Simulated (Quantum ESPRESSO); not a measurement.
# 1T-PdS2, 1 layer, stepped through biaxial strain, part 3 of 6

Wanted: a table for 1T-PdS2, 1 layer against biaxial strain, and what can be fitted to it.

Quantum ESPRESSO 7.5; plane-wave DFT, PBE, GBRV ultrasoft pseudopotentials.

So far. Step 2 (Variable-cell relaxation of the reference):  The last row is no step: it is a fresh SCF in the final cell with a new plane-wave basis, -0 meV from the row before. Step 3 (Relaxing the ions, -4 %): The relaxation lowers the energy by 29 meV an atom.

## Step 5: Potential by pp.x, -4 %

plot_num = 11 writes the bare and Hartree potential, from which vacuum levels or, in a crystal, the mean potential are read.

Input file m0.pot.in:

```
&inputpp
  prefix = 'm0.scf'
  outdir = './out'
  filplot = 'm0.pot.dat'
  plot_num = 11
/
```

The run is started by

```console
> OMP_NUM_THREADS=1 mpirun -n 4 pp.x -in m0.pot.in > m0.pot.out
```

Output:

```text
[banner, memory and clock lines left out]
Program POST-PROC v.7.5 starts

          URL

     ./out/m0.scf.save/

     IMPORTANT: XC functional enforced from input :
     Exchange-correlation= PBE
                           (   1   4   3   4   0   0   0)
     Any further DFT definition will be discarded
     Please, verify this is what you really want

     negative rho (up, down):  8.407E-02 0.000E+00

     Calling punch_plot, plot_num =  11
     Writing data to file  m0.pot.dat
     Message from routine chdens:
     namelist plot not found or invalid, exiting
```

The job ended after 0.97 s (4 MPI ranks of Arm Neoverse V1, shared host; peak memory 0.09 GiB).

Read from the output:

```
slope of the potential above                                          : 6.23e-5 eV/Å
upper vacuum line continued to the top atoms, over the valence top    : 6.020 eV
slope of the potential below                                          : -4.71e-5 eV/Å
lower vacuum line continued to the bottom atoms, over the valence top : 6.020 eV
vacuum level at the upper face over the valence top of the mesh       : 6.020 eV
vacuum level at the lower face over the valence top of the mesh       : 6.020 eV
```

Electrostatic potential energy of an electron; zero at the highest filled level of the SCF mesh. Potential energy, planar mean against z:

```
z (Å)  potential energy, planar mean (eV)
  0.0                                6.02
  0.5                                6.02
  1.0                                6.02
  1.5                                6.02
  2.0                                6.02
  2.5                                6.02
  3.0                                6.02
  3.5                                6.02
  4.0                                6.02
  4.5                                6.01
  5.0                                5.98
  5.5                                5.83
  6.0                                5.12
  6.5                                1.83
  7.0                               -8.17
  7.5                               -9.97
  8.0                               -6.04
  8.5                               -7.30
  9.0                               -6.40
  9.5                               -8.04
 10.0                               -10.6
 10.5                               -1.15
 11.0                                4.47
 11.5                                5.69
 12.0                                5.95
 12.5                                6.00
 13.0                                6.02
 13.5                                6.02
 14.0                                6.02
 14.5                                6.02
 15.0                                6.02
 15.5                                6.02
 16.0                                6.02
 16.5                                6.02
 17.0                                6.02
```

## Step 6: Bands along a path, -4 %

Bands along a path place the edges.

Input file m0.bands.in:

```
&control
  prefix = 'm0.bands'
  outdir = './out'
  pseudo_dir = './pseudo'
  calculation = 'bands'
/
&system
  ibrav = 0
  nat = 3
  ntyp = 2
  ecutwfc = 40
  ecutrho = 200
  occupations = 'smearing'
  smearing = 'fd'
  degauss = 0.002
  nbnd = 20
/
&electrons
  conv_thr = 1e-07
  mixing_beta = 0.4
  electron_maxstep = 120
  mixing_mode = 'plain'
/
ATOMIC_SPECIES
  S   32.0600  s_pbe_v1.4.uspp.F.UPF
  Pd  106.4200  pd_pbe_v1.4.uspp.F.UPF
CELL_PARAMETERS angstrom
  3.41343537216000 0.00000000000000 0.00000000000000
  -1.70671768608000 2.95612174656000 0.00000000000000
  0.00000000000000 0.00000000000000 17.17826322300000
ATOMIC_POSITIONS crystal
  S   0.666666666700 0.333333333300 0.422573361500
  Pd  0.000000000000 0.000000000000 0.500000000000
  S   0.333333333300 0.666666666700 0.577426638500
K_POINTS crystal_b
4
  0.0000000000 0.0000000000 0.0000000000 12
  0.5000000000 0.0000000000 0.0000000000 12
  0.3333333333 0.3333333333 0.0000000000 12
  0.0000000000 0.0000000000 0.0000000000 1
```

The run is started by

```console
> cp -r out/m0.scf.save out/m0.bands.save
> cp out/m0.scf.xml out/m0.bands.xml
> OMP_NUM_THREADS=1 mpirun -n 4 pw.x -nk 4 -in m0.bands.in > m0.bands.out
```

Output:

```text
[banner, memory and clock lines left out]
Program PWSCF v.7.5 starts

          URL

     Atomic positions and unit cell read from directory:
     ./out/m0.bands.save/

     Message from routine setup:
     using ibrav=0 with symmetry is DISCOURAGED, use correct ibrav instead

     G-vector sticks info

     bravais-lattice index     =            0
     lattice parameter (alat)  =       6.4505  a.u.
     unit-cell volume          =    1169.7414 (a.u.)^3
     number of atoms/cell      =            3
     number of atomic types    =            2
     number of electrons       =        28.00
     number of Kohn-Sham states=           20
     kinetic-energy cutoff     =      40.0000  Ry
     charge density cutoff     =     200.0000  Ry
     Exchange-correlation=  SLA  PW   PBX  PBC
                           (   1   4   3   4   0   0   0)

     celldm(1)=   6.450458  celldm(2)=   0.000000  celldm(3)=   0.000000
     celldm(4)=   0.000000  celldm(5)=   0.000000  celldm(6)=   0.000000

     crystal axes: (cart. coord. in units of alat)
               a(1) = (   1.000000   0.000000   0.000000 )
               a(2) = (  -0.500000   0.866025   0.000000 )
               a(3) = (   0.000000   0.000000   5.032544 )

     reciprocal axes: (cart. coord. in units 2 pi/alat)
               b(1) = (  1.000000  0.577350 -0.000000 )
               b(2) = (  0.000000  1.154701  0.000000 )
               b(3) = (  0.000000 -0.000000  0.198707 )

     PseudoPot. # 1 for S  read from file:
     ./pseudo/s_pbe_v1.4.uspp.F.UPF
     Pseudo is Ultrasoft + core correction, Zval =  6.0
     Generated by new atomic code, or converted to UPF format
     Using radial grid of  907 points,  6 beta functions with:
                l(1) =   0
                l(2) =   0
                l(3) =   1
                l(4) =   1
                l(5) =   2
                l(6) =   2
     Q(r) pseudized with  8 coefficients,  rinner =    1.300   1.300   1.300
                                                       1.300   1.300

     PseudoPot. # 2 for Pd read from file:
     ./pseudo/pd_pbe_v1.4.uspp.F.UPF
     Pseudo is Ultrasoft + core correction, Zval = 16.0
     Generated by new atomic code, or converted to UPF format
     Using radial grid of  887 points,  6 beta functions with:
                l(1) =   0
                l(2) =   0
                l(3) =   1
                l(4) =   1
                l(5) =   2
                l(6) =   2
     Q(r) pseudized with  8 coefficients,  rinner =    1.130   1.130   1.130
                                                       1.130   1.130

     atomic species   valence    mass     pseudopotential
     S                 6.00    32.06000     S ( 1.00)
     Pd               16.00   106.42000     Pd( 1.00)

     12 Sym. Ops., with inversion, found

   Cartesian axes

     site n.     atom                  positions (alat units)
         1        S      tau(   1) = (   0.5000000   0.2886751   2.1266190  )
         2        Pd     tau(   2) = (   0.0000000   0.0000000   2.5162719  )
         3        S      tau(   3) = (  -0.0000000   0.5773503   2.9059249  )

     number of k points=    37  Fermi-Dirac smearing, width (Ry)=  0.0020
                       cart. coord. in units 2pi/alat
        k(    1) = (   0.0000000   0.0000000   0.0000000), wk =   0.0540541
        k(    2) = (   0.0416667   0.0240563   0.0000000), wk =   0.0540541
        k(    3) = (   0.0833333   0.0481125   0.0000000), wk =   0.0540541
        k(    4) = (   0.1250000   0.0721688   0.0000000), wk =   0.0540541
        k(    5) = (   0.1666667   0.0962250   0.0000000), wk =   0.0540541
        k(    6) = (   0.2083333   0.1202813   0.0000000), wk =   0.0540541
        k(    7) = (   0.2500000   0.1443376   0.0000000), wk =   0.0540541
        k(    8) = (   0.2916667   0.1683938   0.0000000), wk =   0.0540541
        k(    9) = (   0.3333333   0.1924501   0.0000000), wk =   0.0540541
        k(   10) = (   0.3750000   0.2165064   0.0000000), wk =   0.0540541
        k(   11) = (   0.4166667   0.2405626   0.0000000), wk =   0.0540541
        k(   12) = (   0.4583333   0.2646189   0.0000000), wk =   0.0540541
        k(   13) = (   0.5000000   0.2886751   0.0000000), wk =   0.0540541
        k(   14) = (   0.4861111   0.3127314   0.0000000), wk =   0.0540541
        k(   15) = (   0.4722222   0.3367877   0.0000000), wk =   0.0540541
        k(   16) = (   0.4583333   0.3608439   0.0000000), wk =   0.0540541
        k(   17) = (   0.4444444   0.3849002   0.0000000), wk =   0.0540541
        k(   18) = (   0.4305556   0.4089564   0.0000000), wk =   0.0540541
        k(   19) = (   0.4166667   0.4330127   0.0000000), wk =   0.0540541
        k(   20) = (   0.4027778   0.4570690   0.0000000), wk =   0.0540541
        k(   21) = (   0.3888889   0.4811252   0.0000000), wk =   0.0540541
        k(   22) = (   0.3750000   0.5051815   0.0000000), wk =   0.0540541
        k(   23) = (   0.3611111   0.5292377   0.0000000), wk =   0.0540541
        k(   24) = (   0.3472222   0.5532940   0.0000000), wk =   0.0540541
        k(   25) = (   0.3333333   0.5773503   0.0000000), wk =   0.0540541
        k(   26) = (   0.3055556   0.5292377   0.0000000), wk =   0.0540541
        k(   27) = (   0.2777778   0.4811252   0.0000000), wk =   0.0540541
        k(   28) = (   0.2500000   0.4330127   0.0000000), wk =   0.0540541
        k(   29) = (   0.2222222   0.3849002   0.0000000), wk =   0.0540541
        k(   30) = (   0.1944444   0.3367877   0.0000000), wk =   0.0540541
        k(   31) = (   0.1666667   0.2886751   0.0000000), wk =   0.0540541
        k(   32) = (   0.1388889   0.2405626   0.0000000), wk =   0.0540541
        k(   33) = (   0.1111111   0.1924501   0.0000000), wk =   0.0540541
        k(   34) = (   0.0833333   0.1443376   0.0000000), wk =   0.0540541
        k(   35) = (   0.0555556   0.0962250   0.0000000), wk =   0.0540541
        k(   36) = (   0.0277778   0.0481125   0.0000000), wk =   0.0540541
        k(   37) = (   0.0000000   0.0000000   0.0000000), wk =   0.0540541

     Dense  grid:    56037 G-vectors     FFT dimensions: (  30,  30, 150)

     Smooth grid:    39881 G-vectors     FFT dimensions: (  25,  25, 135)

     The potential is recalculated from file :
     ./out/m0.bands.save/charge-density

     negative rho (up, down):  8.407E-02 0.000E+00
     Starting wfcs are   20 randomized atomic wfcs

     Band Structure Calculation
     Davidson diagonalization with overlap

     ethr =  3.57E-10,  avg # of iterations = 51.7

     End of band structure calculation

          k = 0.0000 0.0000 0.0000 (  5045 PWs)   bands (ev):

   -52.3640 -52.3309 -52.3309 -15.1357 -13.5201  -6.7496  -6.5398  -6.5398
[...]
k = 0.2083 0.1203 0.0000 (  5029 PWs)   bands (ev):

   -52.3625 -52.3415 -52.3336 -14.6412 -13.4680  -6.6758  -6.3322  -6.2163
    -5.2093  -4.6712  -3.3593  -1.9323  -1.8716  -1.4407  -0.1928   0.8420
     4.8401   5.0964   5.9516   6.2766

          k = 0.2500 0.1443 0.0000 (  5023 PWs)   bands (ev):

   -52.3620 -52.3453 -52.3345 -14.4487 -13.4504  -6.6800  -6.2836  -6.0138
    -5.5160  -4.6461  -3.4941  -2.1607  -1.9756  -1.6072  -0.2066   0.8087
     5.0815   5.3329   6.0126   6.3529

          k = 0.2917 0.1684 0.0000 (  5023 PWs)   bands (ev):

   -52.3614 -52.3490 -52.3355 -14.2438 -13.4317  -6.6837  -6.2523  -5.8940
    -5.7271  -4.5729  -3.5789  -2.5507  -2.0767  -1.8214  -0.0491   0.8044
     5.1298   5.6375   6.0301   6.6274

          k = 0.3333 0.1925 0.0000 (  4981 PWs)   bands (ev):

   -52.3610 -52.3524 -52.3363 -14.0409 -13.4112  -6.7497  -6.2398  -6.0631
    -5.5532  -4.4505  -3.6142  -2.9732  -2.2132  -2.0684   0.1791   0.8188
     4.9877   6.0140   6.1786   6.5154

          k = 0.3750 0.2165 0.0000 (  4977 PWs)   bands (ev):

   -52.3606 -52.3554 -52.3371 -13.8597 -13.3862  -6.9347  -6.2411  -6.0727
    -5.3817  -4.2880  -3.6252  -3.3357  -2.3853  -2.3297   0.4091   0.8410
     4.8364   5.9819   6.4621   6.5859

          k = 0.4167 0.2406 0.0000 (  4968 PWs)   bands (ev):

   -52.3603 -52.3576 -52.3377 -13.7224 -13.3541  -7.1513  -6.2489  -5.9517
    -5.2878  -4.1054  -3.7851  -3.4068  -2.5911  -2.5826   0.5984   0.8622
     4.7463   5.7085   6.6957   6.9529

          k = 0.4583 0.2646 0.0000 (  4976 PWs)   bands (ev):

   -52.3602 -52.3589 -52.3380 -13.6435 -13.3204  -7.3084  -6.2565  -5.7864
    -5.3001  -3.9712  -3.9411  -3.2645  -2.8206  -2.7885   0.7210   0.8771
     4.7191   5.5082   6.7953   7.2527

          k = 0.5000 0.2887 0.0000 (  4966 PWs)   bands (ev):

   -52.3603 -52.3592 -52.3381 -13.6193 -13.3051  -7.3649  -6.2595  -5.6881
    -5.3475  -4.0356  -3.8678  -3.0719  -3.0383  -2.8755   0.7632   0.8823
     4.7191   5.4331   6.8253   7.3091

          k = 0.4861 0.3127 0.0000 (  4966 PWs)   bands (ev):

   -52.3603 -52.3592 -52.3383 -13.6156 -13.3052  -7.3562  -6.2681  -5.6842
    -5.3373  -4.0542  -3.8721  -3.1467  -3.0253  -2.8108   0.7587   0.8489
     4.7477   5.4757   6.8480   7.3211

          k = 0.4722 0.3368 0.0000 (  4956 PWs)   bands (ev):

   -52.3602 -52.3591 -52.3387 -13.6047 -13.3058  -7.3302  -6.2919  -5.6729
    -5.3088  -4.1123  -3.8832  -3.2738  -2.9885  -2.7096   0.7450   0.7547
     4.8310   5.5962   6.9174   7.3577

          k = 0.4583 0.3608 0.0000 (  4968 PWs)   bands (ev):

   -52.3601 -52.3588 -52.3393 -13.5871 -13.3068  -7.2874  -6.3263  -5.6548
    -5.2674  -4.2145  -3.8967  -3.3976  -2.9338  -2.6180   0.6157   0.7211
     4.9618   5.7744   7.0377   7.4195

          k = 0.4444 0.3849 0.0000 (  4978 PWs)   bands (ev):

   -52.3600 -52.3584 -52.3402 -13.5633 -13.3082  -7.2282  -6.3661  -5.6312
    -5.2197  -4.3607  -3.9079  -3.5032  -2.8684  -2.5423   0.4523   0.6862
     5.1285   5.9852   7.2134   7.5062

          k = 0.4306 0.4090 0.0000 (  4980 PWs)   bands (ev):

   -52.3599 -52.3579 -52.3413 -13.5345 -13.3100  -7.1537  -6.4065  -5.6047
    -5.1717  -4.5415  -3.9133  -3.5890  -2.8002  -2.4832   0.2850   0.6393
     5.3157   6.2055   7.4451   7.5972

          k = 0.4167 0.4330 0.0000 (  4988 PWs)   bands (ev):

   -52.3598 -52.3572 -52.3426 -13.5020 -13.3124  -7.0653  -6.4438  -5.5808
    -5.1281  -4.7386  -3.9112  -3.6598  -2.7361  -2.4400   0.1325   0.5803
     5.5060   6.4217   7.5499   7.7229

          k = 0.4028 0.4571 0.0000 (  4978 PWs)   bands (ev):

   -52.3597 -52.3564 -52.3440 -13.4674 -13.3154  -6.9648  -6.4756  -5.5721
    -5.0921  -4.9264  -3.9026  -3.7210  -2.6818  -2.4120   0.0107   0.5094
     5.6811   6.6298   7.4172   8.0236

          k = 0.3889 0.4811 0.0000 (  4992 PWs)   bands (ev):

   -52.3596 -52.3555 -52.3455 -13.4326 -13.3189  -6.8551  -6.5001  -5.6047
    -5.0679  -5.0655  -3.8906  -3.7757  -2.6395  -2.3986  -0.0692   0.4278
     5.8252   6.8303   7.3070   8.2623

          k = 0.3750 0.5052 0.0000 (  4992 PWs)   bands (ev):

   -52.3595 -52.3545 -52.3470 -13.3998 -13.3229  -6.7409  -6.5165  -5.7017
    -5.1305  -5.0492  -3.8796  -3.8243  -2.6071  -2.3999  -0.1018   0.3377
     5.9276   7.0217   7.2403   8.5080

          k = 0.3611 0.5292 0.0000 (  4982 PWs)   bands (ev):

   -52.3595 -52.3535 -52.3484 -13.3714 -13.3276  -6.6311  -6.5244  -5.8367
    -5.1300  -5.0439  -3.8735  -3.8651  -2.5775  -2.4160  -0.0881   0.2419
     5.9867   7.1930   7.2230   8.5639

          k = 0.3472 0.5533 0.0000 (  4984 PWs)   bands (ev):

   -52.3595 -52.3523 -52.3498 -13.3501 -13.3328  -6.5445  -6.5241  -5.9555
    -5.1025  -5.0508  -3.8940  -3.8732  -2.5424  -2.4476  -0.0349   0.1439
     6.0114   7.2506   7.3112   8.3565

          k = 0.3333 0.5774 0.0000 (  4974 PWs)   bands (ev):

   -52.3594 -52.3511 -52.3511 -13.3385 -13.3385  -6.5164  -6.5164  -6.0038
    -5.0714  -5.0714  -3.9052  -3.8747  -2.4948  -2.4948   0.0478   0.0478
     6.0164   7.3120   7.3120   8.2752

          k = 0.3056 0.5292 0.0000 (  4990 PWs)   bands (ev):

   -52.3595 -52.3532 -52.3486 -13.3537 -13.3513  -6.6290  -6.4851  -5.8688
    -5.1563  -5.0488  -3.8506  -3.8487  -2.6324  -2.3564  -0.1228   0.2575
     6.0175   6.9746   7.4900   8.4708

          k = 0.2778 0.4811 0.0000 (  4984 PWs)   bands (ev):

   -52.3597 -52.3543 -52.3461 -13.4314 -13.3655  -6.7333  -6.4487  -5.6527
    -5.2803  -5.1128  -3.7423  -3.6802  -2.8006  -2.1779  -0.2435   0.4571
     6.0467   6.5603   7.6628   8.1326

          k = 0.2500 0.4330 0.0000 (  4968 PWs)   bands (ev):

   -52.3599 -52.3543 -52.3435 -13.5740 -13.3811  -6.7354  -6.4347  -5.4717
    -5.3859  -5.2434  -3.5310  -3.4985  -2.8967  -1.9914  -0.2987   0.5779
     6.1005   6.2352   7.3913   7.9396

          k = 0.2222 0.3849 0.0000 (  4985 PWs)   bands (ev):

   -52.3604 -52.3530 -52.3411 -13.7716 -13.3978  -6.6440  -6.4653  -5.4650
    -5.4164  -5.2950  -3.4919  -3.2266  -2.7419  -1.8258  -0.2790   0.5800
     6.0060   6.1072   6.9066   7.7498

          k = 0.1944 0.3368 0.0000 (  4993 PWs)   bands (ev):

   -52.3609 -52.3507 -52.3388 -14.0048 -13.4158  -6.5303  -6.5068  -5.6550
    -5.3600  -5.2146  -3.5587  -2.8487  -2.4482  -1.7038  -0.1742   0.4687
     5.8054   5.8875   6.6905   7.2645

          k = 0.1667 0.2887 0.0000 (  5015 PWs)   bands (ev):

   -52.3615 -52.3475 -52.3368 -14.2516 -13.4350  -6.5964  -6.3945  -5.8676
    -5.2421  -5.1213  -3.5609  -2.4279  -2.1714  -1.6401   0.0202   0.2962
     5.4933   5.5647   6.5640   6.9790

          k = 0.1389 0.2406 0.0000 (  5033 PWs)   bands (ev):

   -52.3621 -52.3438 -52.3350 -14.4918 -13.4549  -6.6375  -6.3606  -6.0822
    -5.0919  -4.9862  -3.4706  -2.0346  -1.9532  -1.6220   0.1497   0.2856
     5.0989   5.2869   6.2246   7.0561

          k = 0.1111 0.1925 0.0000 (  5021 PWs)   bands (ev):

   -52.3627 -52.3399 -52.3335 -14.7085 -13.4746  -6.6449  -6.4035  -6.2777
    -4.9319  -4.8304  -3.3000  -1.8980  -1.7793  -1.4974   0.1391   0.5761
     4.7524   5.0139   5.8769   6.8444

          k = 0.0833 0.1443 0.0000 (  5053 PWs)   bands (ev):

   -52.3632 -52.3363 -52.3324 -14.8890 -13.4926  -6.6233  -6.5116  -6.4098
    -4.7811  -4.6987  -3.0901  -2.0184  -1.6166  -1.3237   0.3442   0.8388
     4.4651   4.7785   5.5781   6.3039

          k = 0.0556 0.0962 0.0000 (  5029 PWs)   bands (ev):

   -52.3636 -52.3334 -52.3316 -15.0240 -13.5072  -6.6364  -6.5865  -6.4821
    -4.6567  -4.6097  -2.9021  -2.1807  -1.4481  -1.2550   0.7031   1.0351
     4.2429   4.5989   5.3420   5.8032

          k = 0.0278 0.0481 0.0000 (  5035 PWs)   bands (ev):

   -52.3639 -52.3315 -52.3311 -15.1075 -13.5168  -6.7205  -6.5532  -6.5251
    -4.5743  -4.5608  -2.7819  -2.3060  -1.3021  -1.2421   1.0430   1.1492
     4.0971   4.4855   5.1860   5.4146

          k = 0.0000 0.0000 0.0000 (  5045 PWs)   bands (ev):

   -52.3640 -52.3309 -52.3309 -15.1357 -13.5201  -6.7496  -6.5398  -6.5398
    -4.5454  -4.5454  -2.7420  -2.3526  -1.2420  -1.2420   1.1852   1.1852
     4.0453   4.4459   5.1307   5.2611

     XML data file, pseudopotentials, collected wavefunctions

                                        0.00s GPU  (     456 calls)
```

The job ended after 15 s (4 MPI ranks; peak memory 0.29 GiB; 61 s of CPU time).

Read from the output:

* conduction bottom, on the run's zero: -0.2987 eV
* gap by band count: 0.9430 eV

Band numbers count within the set of bands kept for display. The electronic bands at the labelled points (eV, zero at the highest filled level of the SCF mesh; v1 is the highest filled band, c1 the lowest empty one):

```csv
point,v4,v3,v2,v1,c1,c2,c3,c4
Γ,-1.50,-1.11,0.00,0.00,2.43,2.43,5.29,5.69
halfway,-2.25,-0.92,-0.73,-0.37,1.04,2.05,6.32,6.57
M,-2.63,-1.83,-1.80,-1.63,2.01,2.12,5.96,6.68
halfway,-2.67,-2.42,-1.49,-1.20,1.37,1.82,6.75,7.66
K,-2.66,-2.63,-1.25,-1.25,1.29,1.29,7.26,8.55
halfway,-2.32,-1.19,-0.93,-0.40,1.26,1.54,6.74,6.81
Γ,-1.50,-1.11,0.00,0.00,2.43,2.43,5.29,5.69
```

Along this path the valence top lies at Γ and the conduction bottom between K and Γ.

(Part 3 of 6 ends here.)

[Logs are printed without paths, hosts, clocks, repeated set-up lines and the standing remarks that a program may print on its own settings, such as how far it seeks lower states.]

[Hosts, paths, dates, database ids (printed as entryN), source tags and the programs' standing remarks are cut or masked in the printed files.]

[Maps of the electrostatic potential energy from the unnamed code leave out the sawtooth potential of an applied field or a dipole correction, so their vacuum need not be flat; planar profiles and work functions include it.]
